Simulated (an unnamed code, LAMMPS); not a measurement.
# Glassy 74SiO2-7MgO-10SrO-10ZnO (mol %) (115 atoms): cost and accuracy of settings, part 3 of 5

Aim: see how far forces, energy, pressure and gap of glassy 74SiO2-7MgO-10SrO-10ZnO (mol %) (115 atoms) move when the settings change, and what each change costs. A setting counts as converged where the r.m.s. difference of forces stays under 1 % of the r.m.s. force.

unnamed code; Kohn-Sham DFT, PBE, PAW (set soft_2), plane waves.

The cell: 31 Si, 3 Mg, 4 Sr, 4 Zn and 73 O. The quench rate of 50 K/ps is many orders above laboratory rates. The starting topology of bonds comes from the classical model. Only the Γ point is sampled in the main run, in a cell whose shortest periodic width is 12 Å.

So far. Step 5 (Charge -1 (smearing 0.025 eV, spin polarised)): Forces differ from the reference by 154 meV/Å r.m.s., 11 % of their size. It took 2.0 times the reference's time (shared host, so rough). The charged cell sits on a uniform background. Step 6 (K-mesh 2×2×2): Forces differ from the reference by 2.2 meV/Å r.m.s., 0.16 % of their size, well within a tolerance of 1 %; the energy by -0.52 meV/atom and the gap by +0.0081 eV.

## 7. Functional HSE06

HSE06 mixes in a quarter of exact exchange at short range, which counters self-interaction, at a higher cost.

This step: Kohn-Sham DFT, HSE06, PAW (set soft_2), plane waves (unnamed code).

The input, input.yaml:

```yaml
crystal:
  lattice:
    - [11.78924, 0.0, 0.0]
    - [0.0, 11.78924, 0.0]
    - [0.0, 0.0, 11.78924]
  atoms:
    [... the 115 atom lines of step 3 ...]
kpoints:
  mp_grid: { grid: [1, 1, 1] }
hamiltonian:
  xc: hse06
scf:
  occupations: { method: fixed }
output:
  forces: true
  stress: true
  populations: intrinsic
  dos:
    method: { smearing: { sigma: 0.15 } }
    de: 0.1
    projected: { site_lists: { Mg: [Mg], O: [O], Si: [Si], Sr: [Sr], Zn: [Zn] } }
  eigenvalues: true
```

The run is started by

```bash
> dft run input.yaml --threads 8 --pin off --max-ram 15872MiB --backend cpu --events-out ev --progress --plain --runs-dir out
```

Numbers of over 12 decimals in the logs are rounded to 6 here.

Output:

```text
Warning: output.stress: scf.convergence.dr2_threshold = 1e-7 eV (the SCF's general default) is looser than the 1.6e-9 eV advised for a printed stress (1e-10 eV for each atom of the cell: 115, of which 16 are counted). What an SCF threshold leaves in a stress goes as its square root, and in the free energy as the threshold itself, and one threshold admits the most on a small cell: [...]
Warning: output.stress: scf.exx.energy_threshold = 1e-6 eV is looser than the 1.6e-7 eV advised for a stress under a hybrid functional (1e-8 eV for each atom of the cell: 115, of which 16 are counted). Every SCF of the exchange loop can meet its threshold on dr2 while the loop round them stops early: [...]
[...]
davidson cushion auto → on  (no smearing: the cushion is to keep the highest requested band from converging to the state above it; pin scf.eigensolver.cushion to override)
Crystal: 115 atoms, lattice volume = 1638.541 Å³
Basis set: ecut = 420 eV, 31967 PW (Γ), exchange–correlation on 160×160×160 points (8 copies of the dense FFT grid, shifted against one another)
Bands: 455, of which v1, the nominal top of the filled ones, is band 340 counted from 1 (339 counted from 0)
Symmetry: 1 space group operations
[...]
k-points: 1
[...]
SCF iter   1: F=—  HF=-94469.212126 eV  |F-HF|=—  |Δ(HF+E_count)|=         —  Δρ=2.40e-3  dr2=1.48e-1  ethr=1.77e-3  ⟨swp⟩=11.0  Hψ=2728  notcnv=0
[...]
SCF iter   5: F=-94469.237181 eV  HF=-94469.237149 eV  |F-HF|=3.21e-5  |Δ(HF+E_count)|=   5.00e-4  Δρ=1.41e-4  dr2=2.27e-4  ethr=2.88e-7  ⟨swp⟩=4.0  Hψ=1176  notcnv=0
SCF 1 stopped early in 5 iterations: F = -94469.237181 eV  dr2 = 2.27e-4
[...]
Exchange kernel: α = 0.2500, screened, ω = 0.2079 Å⁻¹, Wigner–Seitz truncation, v(0) = 973.5217 eV·Å³, q-mesh 1×1×1, nearest image of the exchange supercell L = 11.79 Å, pair-density grid 60×60×60, without the augmentation charges, whose exchange is taken in its separable form (sized by the pseudopotential files, [...]
Frozen-core exchange: fock
SCF iter   1: F=—  HF=-94489.551286 eV  |F-HF|=—  |Δ(HF+E_count)|=         —  Δρ=9.16e-3  dr2=1.02e0  ethr=3.34e-7  ⟨swp⟩=11.0  Hψ=2927  notcnv=0
[...]
iter 7 solved again at ethr=6.99e-9 eV; its pass at ethr=1.80e-7 eV (dr2=4.75e-5 eV) is discarded
SCF iter   7: F=-94489.422619 eV  HF=-94489.422648 eV  |F-HF|=2.91e-5  |Δ(HF+E_count)|=   6.97e-4  Δρ=6.68e-5  dr2=6.43e-5  ethr=6.99e-9  ⟨swp⟩=3.0  Hψ=2382  notcnv=0
SCF 2 stopped early in 7 iterations: F = -94489.422619 eV  dr2 = 6.43e-5
  Residual-converged pass: ⟨swp⟩=4.0  Hψ=1327  notcnv=0  max |occ|·‖R‖ = 5.6e-6 eV (tolerance 6.7e-6 eV)  dr2=6.48e-5  dr2_onsite=7.99e-6  max |Δocc| = 0.0e0
[...]
hybrid outer 1: dexx = +2.609e-1 eV, tail = 4.58e-4 eV
[...]
Frozen-core exchange: fock
SCF iter   1: F=—  HF=-94489.418654 eV  |F-HF|=—  |Δ(HF+E_count)|=         —  Δρ=7.07e-5  dr2=7.41e-5  ethr=3.37e-7  ⟨swp⟩=7.0  Hψ=1103  notcnv=0
[...]
SCF iter   5: F=—  HF=-94489.418647 eV  |F-HF|=—  |Δ(HF+E_count)|=   1.50e-7  Δρ=2.40e-6  dr2=7.45e-8  ethr=1.20e-11 (applied; sched 5.44e-12)  ⟨swp⟩=13.0  Hψ=1537  notcnv=0
SCF iter   6: F=-94489.418647 eV  HF=-94489.418647 eV  |F-HF|=7.86e-10  |Δ(HF+E_count)|=   1.46e-8  Δρ=3.68e-7  dr2=1.54e-9  ethr=1.79e-11 (applied; sched 5.44e-12)  ⟨swp⟩=3.0  Hψ=1056  notcnv=0
SCF 3 converged in 6 iterations: F = -94489.418647 eV  dr2 = 1.54e-9
[...]
hybrid outer 2: dexx = +5.227e-6 eV, tail = 5.29e-8 eV, Δε = 4.64e-3 eV (about 6.78e-5 eV left of the loop's levels), ΔF = 1.42e-2 eV/Å (tail 9.66e-4)
hybrid SCF converged: 2 outer / 13 inner (+5 warm-up), last move |dexx| = 5.23e-6 eV, tail = 5.29e-8 eV
Stability not checked: this state was not tested for a lower state beside it, because the functional holds exact exchange (a hybrid, or Hartree-Fock), whose exchange loop this test does not read (fock_operator; see scf.lower_state_search)
Free energy (F): -94489.418647 eV
Frozen-core exchange: fock
[...]
Internal energy: -94489.418647 eV  (E = F + TS)
E sigma→0 (E₀):  -94489.418647 eV
Fermi energy:    3.577260 eV
[...]
Σ components = -94489.418647   (vs F -94489.418647, Δ=1.46e-11)
--- Forces (eV/Å), atoms counted from 1 ---
  atom   1  Si    -0.97157191     0.82049581    -2.36539424
  atom   2  Si     0.97470210     1.70359377    -1.50521134
  atom   3  Si     0.81096969     2.28761393    -0.02339366
  atom   4  Si    -1.67013305     0.38863804    -1.57352509
[...]
atom 115  O     -0.64820439    -0.05150356     0.33786304
  max |Σ_I F_I| component: 3.31e-4 eV/Å
--- Stress (GPa, compression-positive) ---
        1.298643      -0.165553       2.090398
       -0.165554      -0.156634      -1.438595
        2.090398      -1.438596      -1.629406
  P = ⅓ Tr σ = -0.1625 GPa (-1.625 kbar)
--- Band table (eV) ---
[...]
--- intrinsic populations: 115 sites ---
  site symbol       q [e]
     0     Si      2.1454
     1     Si      2.1535
     2     Si      2.1624
[...]
114      O      7.1299
  spilling = 0.000000 (of n_electrons = 680.000000)
```

The job ended after 5.5 min (8 threads of Arm Neoverse V2, shared host; peak memory 6.2 GiB).

The program notes that the exchange threshold is loose for the stress and the SCF threshold is loose for the stress.

Forces differ from the reference by 168 meV/Å r.m.s., 12 % of their size; the pressure by -4.4 GPa and the gap by +1.5 eV. It took 5.5 min and 18 cycles; the reference's time can't be set against it, since the two runs asked for unlike analyses.

The run gave:

- free energy: -94489.4186 eV
- free energy per atom: -821.6471 eV/atom
- SCF cycles: 18
- pressure: -0.1625 GPa
- r.m.s. force component: 1.301 eV/Å
- longest force: 5.707 eV/Å
- Fermi energy: 3.577 eV
- gap (highest filled to lowest empty level): 3.065 eV

Length of the force by element and coordination:

| element | coordination | atoms | mean length of the force (eV/Å) | spread | least | most |
| --- | --- | --- | --- | --- | --- | --- |
| Mg | all | 3 | 1.57 | 0.353 | 1.08 | 1.88 |
| Mg | 3 | 2 | 1.82 | 0.0634 | 1.75 | 1.88 |
| Mg | 4 | 1 | 1.08 | 0 | 1.08 | 1.08 |
| O | all | 73 | 1.76 | 1.02 | 0.289 | 5.71 |
| O | 2 | 51 | 1.70 | 1.01 | 0.289 | 5.71 |
| O | 3 | 21 | 1.95 | 1.01 | 0.600 | 4.98 |
| O | 4 | 1 | 0.584 | 0 | 0.584 | 0.584 |
| Si | all | 31 | 2.76 | 0.815 | 1.35 | 4.80 |
| Sr | all | 4 | 1.16 | 0.429 | 0.498 | 1.54 |
| Sr | 4 | 1 | 1.54 | 0 | 1.54 | 1.54 |
| Sr | 5 | 1 | 0.498 | 0 | 0.498 | 0.498 |
| Sr | 6 | 2 | 1.31 | 0.234 | 1.07 | 1.54 |
| Zn | all | 4 | 1.58 | 0.821 | 0.718 | 2.93 |
| Zn | 3 | 2 | 1.04 | 0.322 | 0.718 | 1.36 |
| Zn | 4 | 2 | 2.11 | 0.818 | 1.29 | 2.93 |

Intrinsic-atomic-orbital charges by element and coordination:

| element | coordination | atoms | mean charge (e) | spread | least | most |
| --- | --- | --- | --- | --- | --- | --- |
| Mg | all | 3 | 1.66 | 0.0129 | 1.65 | 1.68 |
| Mg | 3 | 2 | 1.67 | 0.0043 | 1.67 | 1.68 |
| Mg | 4 | 1 | 1.65 | 0 | 1.65 | 1.65 |
| O | all | 73 | -1.01 | 0.123 | -1.50 | -0.889 |
| O | 2 | 51 | -0.963 | 0.08 | -1.20 | -0.889 |
| O | 3 | 21 | -1.11 | 0.102 | -1.25 | -0.963 |
| O | 4 | 1 | -1.50 | 0 | -1.50 | -1.50 |
| Si | all | 31 | 1.79 | 0.0401 | 1.70 | 1.85 |
| Sr | all | 4 | 1.80 | 0.0075 | 1.79 | 1.81 |
| Sr | 4 | 1 | 1.80 | 0 | 1.80 | 1.80 |
| Sr | 5 | 1 | 1.79 | 0 | 1.79 | 1.79 |
| Sr | 6 | 2 | 1.81 | 0.0038 | 1.81 | 1.81 |
| Zn | all | 4 | 1.51 | 0.0112 | 1.50 | 1.52 |
| Zn | 3 | 2 | 1.50 | 5.0e-4 | 1.50 | 1.50 |
| Zn | 4 | 2 | 1.52 | 0.0028 | 1.52 | 1.52 |

Density of states as counts of states in windows of 1 eV (from the Fermi level), total and the larger projections:

| from (eV) | to (eV) | total | O p | Si p | Zn d |
| --- | --- | --- | --- | --- | --- |
| -18 | -17 | 14.4 | 0.2 | 0.3 | 0.0 |
| -17 | -16 | 2.3 | 0.1 | 0.1 | 0.0 |
| -16 | -13 | 0.0 | 0.0 | 0.0 | 0.0 |
| -13 | -12 | 2.2 | 1.4 | 0.1 | 0.0 |
| -12 | -11 | 13.5 | 9.2 | 0.6 | 0.0 |
| -11 | -10 | 13.9 | 9.7 | 1.0 | 0.1 |
| -10 | -9 | 19.6 | 13.7 | 2.2 | 0.8 |
| -9 | -8 | 41.1 | 24.6 | 5.5 | 9.2 |
| -8 | -7 | 46.1 | 24.6 | 5.4 | 14.9 |
| -7 | -6 | 39.6 | 25.2 | 2.6 | 8.8 |
| -6 | -5 | 63.9 | 53.7 | 3.9 | 2.3 |
| -5 | -4 | 74.3 | 66.9 | 2.6 | 1.4 |
| -4 | -3 | 70.8 | 65.8 | 1.6 | 0.9 |
| -3 | -2 | 64.6 | 60.7 | 1.1 | 1.1 |
| -2 | -1 | 22.4 | 21.2 | 0.4 | 0.2 |
| -1 | 0 | 5.0 | 4.7 | 0.1 | 0.0 |
| 0 | 1 | 1.1 | 1.0 | 0.0 | 0.0 |
| 1 | 2 | 0.0 | 0.0 | 0.0 | 0.0 |
| 2 | 3 | 0.5 | 0.0 | 0.0 | 0.0 |
| 3 | 4 | 1.5 | 0.1 | 0.0 | 0.0 |
| 4 | 5 | 8.7 | 0.6 | 0.5 | 0.0 |

With fixed occupations the program's Fermi level is the highest filled level; weight inside the gap is the broadening of levels at its edges.

Between -26 and -18 eV lie 153 more states.

The stored curve holds about 648 of the 680 electrons; the rest, give or take the few that broadening carries across the Fermi level, lie in deeper levels below its range.

The levels nearest the highest filled one (over half full), pooled over k-points and spins:

| level less the highest filled one (eV) | occupation |
| --- | --- |
| -1.58 | 2 |
| -1.36 | 2 |
| -1.18 | 2 |
| -0.756 | 2 |
| -0.201 | 2 |
| 0 | 2 |
| 3.07 | 0 |
| 4.20 | 0 |
| 4.42 | 0 |
| 4.51 | 0 |
| 4.79 | 0 |
| 5.02 | 0 |

## 8. Cutoff 250 eV

The basis is cut, and this run measures the price in accuracy. It goes from 420 to 250 eV.

This step: Kohn-Sham DFT, PBE, PAW (set soft_2), plane waves (unnamed code).

input.yaml, the sections that differ from step 7:

```yaml
hamiltonian:
  xc: pbe
output:
  forces: true
  stress: true
  populations: true
  dos:
    method: { smearing: { sigma: 0.08 } }
    de: 0.1
    projected: { site_lists: { Mg: [Mg], O: [O], Si: [Si], Sr: [Sr], Zn: [Zn] } }
  eigenvalues: true
basis:
  ecutwfc: "250 eV"
# crystal, kpoints, scf: as in step 7
```

Output:

```text
Warning: basis.ecutwfc = 250 eV is below the records' recommended 420 eV, and the density's cutoff is lower with it unless basis.ecutrho_ratio is high enough to keep the records' density cutoff: compare with a run at a higher cutoff
[...]
Crystal: 115 atoms, lattice volume = 1638.541 Å³
Basis set: ecut = 250 eV, 14771 PW (Γ), exchange–correlation on 128×128×128 points (8 copies of the dense FFT grid, shifted against one another)
Bands: 455, of which v1, the nominal top of the filled ones, is band 340 counted from 1 (339 counted from 0)
Symmetry: 1 space group operations
[...]
k-points: 1
[...]
SCF iter   1: F=—  HF=-94333.254751 eV  |F-HF|=—  |Δ(HF+E_count)|=         —  Δρ=4.94e-2  dr2=1.27e1  ethr=1.77e-3  ⟨swp⟩=5.0  Hψ=1655  notcnv=0  defer=113
[...]
SCF iter  11: F=-94329.916835 eV  HF=-94329.916835 eV  |F-HF|=1.89e-8  |Δ(HF+E_count)|=   2.84e-8  Δρ=2.16e-6  dr2=6.38e-8  ethr=1.47e-11  ⟨swp⟩=15.0  Hψ=2972  notcnv=0
SCF 1 converged in 11 iterations: F = -94329.916835 eV  dr2 = 6.38e-8
[...]
SCF converged after 11 iterations
Free energy (F): -94329.916835 eV
[...]
Internal energy: -94329.916835 eV  (E = F + TS)
E sigma→0 (E₀):  -94329.916835 eV
Fermi energy:    4.689452 eV
[...]
--- Forces (eV/Å), atoms counted from 1 ---
  atom   1  Si    -0.87957591     0.72725547    -2.19640203
  atom   2  Si     1.02156198     1.73843272    -1.37782193
  atom   3  Si     0.63076083     2.02113732    -0.14742806
  atom   4  Si    -1.42344525     0.36655450    -1.52742786
  atom   5  Si     0.76058006    -0.41761964     3.47840077
  atom   6  Si    -0.08237829    -0.94356449     0.79198559
  atom   7  Si    -2.43433497    -0.59178689     0.53180435
  atom   8  Si     1.66804432     1.30979394    -0.98583505
  atom   9  Si     0.70523198    -0.14745134    -1.24445654
  atom  10  Si    -1.83936121     2.28502893     0.77877851
  atom  11  Si     0.30392559    -0.93642055    -2.01736609
  atom  12  Si    -1.29595570     0.18368806     2.59496289
  atom  13  Si     0.68232603    -0.52512708     0.92522398
  atom  14  Si    -2.43587296    -0.94194898     1.33391089
[...]
atom 114  O      0.86719294     0.01056324     3.27037648
  atom 115  O     -0.35364172     0.27031230     0.98240805
  max |Σ_I F_I| component: 1.14e-3 eV/Å
--- Stress (GPa, compression-positive) ---
        7.516470      -0.204283       2.034845
       -0.204283       5.925007      -1.238823
        2.034846      -1.238825       4.752106
  P = ⅓ Tr σ = 6.0645 GPa (60.645 kbar)
--- Band table (eV) ---
[...]
--- Löwdin populations: 115 sites ---
  site symbol       q [e]
     0     Si      2.1553
     1     Si      2.1640
     2     Si      2.1733
[...]
114      O      7.0002
  spilling = 0.011197 (of n_electrons = 680.000000)
```

Run time: 10 s. Hardware: 8 threads; peak memory 1.4 GiB; 75 s of CPU time.

The program notes that the cutoff lies under the one recommended for these potentials.

Forces differ from the reference by 138 meV/Å r.m.s., 10 % of their size, far over a tolerance of 1 %; the energy by +1211 meV/atom, the pressure by +1.9 GPa and the gap by -0.052 eV. The setting is coarser than the default on purpose.

## 9. JTH PAW set (1380 eV)

The potentials are swapped, which tests an error that a higher cutoff doesn't remove. Both sets freeze the same number of core electrons. Besides, the cutoff goes from 420 to 1380 eV.

This step: Kohn-Sham DFT, PBE, PAW (jth set), plane waves (unnamed code).

input.yaml, the sections that differ from step 8:

```yaml
hamiltonian:
  xc: pbe
  pseudopotentials: { kind: paw, source: jth }
output:
  forces: true
  stress: true
  populations: intrinsic
  dos:
    method: { smearing: { sigma: 0.15 } }
    de: 0.1
    projected: { site_lists: { Mg: [Mg], O: [O], Si: [Si], Sr: [Sr], Zn: [Zn] } }
  eigenvalues: true
# crystal, kpoints, scf: as in step 8
# basis: removed
```

Output:

```text
Warning: <dir> the checks of this Si dataset prove no rule for summing its radial tables, as where they were carried onto another mesh than they were made on, and Gregory's rule is taken, under which a leading mesh point left out moves its sums only by what lay on the interval it spanned. [...]
Warning: <dir> the checks of this Mg dataset prove no rule for summing its radial tables, as where they were carried onto another mesh than they were made on, and Gregory's rule is taken, under which a leading mesh point left out moves its sums only by what lay on the interval it spanned. [...]
Warning: <dir> the checks of this Sr dataset prove no rule for summing its radial tables, as where they were carried onto another mesh than they were made on, and Gregory's rule is taken, under which a leading mesh point left out moves its sums only by what lay on the interval it spanned. [...]
Warning: <dir> the checks of this Zn dataset prove no rule for summing its radial tables, as where they were carried onto another mesh than they were made on, and Gregory's rule is taken, under which a leading mesh point left out moves its sums only by what lay on the interval it spanned. [...]
Warning: <dir> the checks of this O dataset prove no rule for summing its radial tables, as where they were carried onto another mesh than they were made on, and Gregory's rule is taken, under which a leading mesh point left out moves its sums only by what lay on the interval it spanned. [...]
Sr: projections on atomic orbitals take those of the free atom [Ar 3d10] 4s2 4p6 4d0 5s2, of charge +0.00 (hamiltonian.pseudopotentials.projection_atoms); the dataset's partial waves leave at most 1.9e-6 of an orbital's norm unspanned inside its sphere
Zn: the atomic-orbital manifold (DFT+U, Löwdin projections, local orbitals and cRPA, Wannier's trial orbitals, embedding regions) does not hold these wavefunctions of the record as the file stores them: 0S (norm 16.808163, read as unbound), 0P (norm 5.918536, [...]
[...]
Crystal: 115 atoms, lattice volume = 1638.541 Å³
Basis set: ecut = 1380 eV, 191063 PW (Γ), exchange–correlation on 360×360×360 points (8 copies of the dense FFT grid, shifted against one another)
Bands: 455, of which v1, the nominal top of the filled ones, is band 340 counted from 1 (339 counted from 0)
Symmetry: 1 space group operations
[...]
k-points: 1
[...]
SCF iter   1: F=—  HF=-94512.288400 eV  |F-HF|=—  |Δ(HF+E_count)|=         —  Δρ=1.07e-1  dr2=1.96e2  ethr=3.10e-3  ⟨swp⟩=7.0  Hψ=2504  notcnv=0  defer=113
[...]
SCF iter  13: F=—  HF=-94450.648658 eV  |F-HF|=—  |Δ(HF+E_count)|=   3.08e-7  Δρ=2.85e-6  dr2=1.25e-7  ethr=1.18e-10  ⟨swp⟩=2.0  Hψ=669  notcnv=0  defer=113
SCF iter  14: F=-94450.648658 eV  HF=-94450.648658 eV  |F-HF|=6.05e-9  |Δ(HF+E_count)|=   6.08e-8  Δρ=1.16e-6  dr2=2.23e-8  ethr=1.47e-11  ⟨swp⟩=31.0  Hψ=6320  notcnv=0
SCF 1 converged in 14 iterations: F = -94450.648658 eV  dr2 = 2.23e-8
[...]
SCF converged after 14 iterations
Free energy (F): -94450.648658 eV
[...]
Internal energy: -94450.648658 eV  (E = F + TS)
E sigma→0 (E₀):  -94450.648658 eV
Fermi energy:    4.790198 eV
[...]
Σ components = -94450.648658   (vs F -94450.648658, Δ=0.00e0)
--- Forces (eV/Å), atoms counted from 1 ---
  atom   1  Si    -0.89950363     0.76819326    -2.24033391
  atom   2  Si     0.98606929     1.66227358    -1.40273123
  atom   3  Si     0.72592845     2.07814916    -0.06326372
  atom   4  Si    -1.53758801     0.38576648    -1.54713021
[...]
atom 115  O     -0.51782494     0.10276801     0.67127514
  max |Σ_I F_I| component: 5.09e-5 eV/Å
--- Stress (GPa, compression-positive) ---
        4.337051      -0.170469       2.032130
       -0.170469       2.738172      -1.317399
        2.032130      -1.317399       1.501973
  P = ⅓ Tr σ = 2.8591 GPa (28.591 kbar)
--- Band table (eV) ---
[...]
--- intrinsic populations: 115 sites ---
  site symbol       q [e]
     0     Si      2.1638
     1     Si      2.1728
     2     Si      2.1832
[...]
114      O      7.1012
  spilling = -0.000000 (of n_electrons = 680.000000)
```

Elapsed: 2.1 min, on 8 threads; peak memory 15 GiB.

The program notes that it cut back its work space to fit the memory limit. Further notices: radial quadrature taken.

Keys that differ from the reference: hamiltonian.pseudopotentials.kind = "paw" and hamiltonian.pseudopotentials.source = "jth".

Forces differ from the reference by 78 meV/Å r.m.s., 5.8 % of their size; the pressure by -1.3 GPa. It took 2.1 min and 14 cycles; the reference's time can't be set against it, since the two runs asked for unlike analyses.

(Continued in part 4 of 5.)

[Logs are printed without paths, hosts, clocks, repeated set-up lines and the standing remarks that a program may print on its own settings, such as how far it seeks lower states.]

[Hosts, paths, dates, database ids (printed as entryN), source tags and the programs' standing remarks are cut or masked in the printed files.]
